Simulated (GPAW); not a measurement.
Records of electronic-structure calculations.

```
! title: Work function of 1T-CdCl2 monolayer at several levels
! method: GPAW, PAW setups; slab in vacuum (and 2 further levels or steps)
! program: GPAW 26.7.0
! settings of one run: mode pw, cutoff 400 eV, PBE, k mesh (9, 9), fermi-dirac smearing, smearing width 0.05 eV, nbands 160, dipole on, probe 4.8 Å, vac 7 Å
! cost: 10 runs, 8.1 min in all on 1 thread of Arm Neoverse V2, shared host (the runs of this entry)
! notes: Work functions of a gapped slab move with the place of the Fermi level in the gap; over the runs without a planted fault the highest filled level on the mesh lies 7.95 (revPBE) to 8.43 eV (vdW-DF2) under the upper vacuum level. The layer’s cell and atoms come from the relaxation; spin-orbit coupling and temperature are left out.
! work function, both faces (Fermi level placed in the gap by the smearing): 5.79 eV
! ionisation energy from the upper face (highest filled level on the mesh): 8.02 eV
! electron affinity from the upper face (lowest empty Kohn-Sham level on the mesh): 4.12 eV
! dipole along the normal: -1.6e-4 e Å, near the numerical noise
CELL_PARAMETERS angstrom
3.89137 0.00000 0.00000
-1.94569 3.37003 0.00000
0.00000 0.00000 16.88310
ATOMIC_POSITIONS crystal
Cl 0.66667 0.33333 0.41462
Cd 0.00000 0.00000 0.50000
Cl 0.33333 0.66667 0.58538
```

[Logs are printed without paths, hosts, clocks, repeated set-up lines and the standing remarks that a program may print on its own settings, such as how far it seeks lower states.]

[Hosts, paths, dates, database ids (printed as entryN), source tags and the programs' standing remarks are cut or masked in the printed files.]
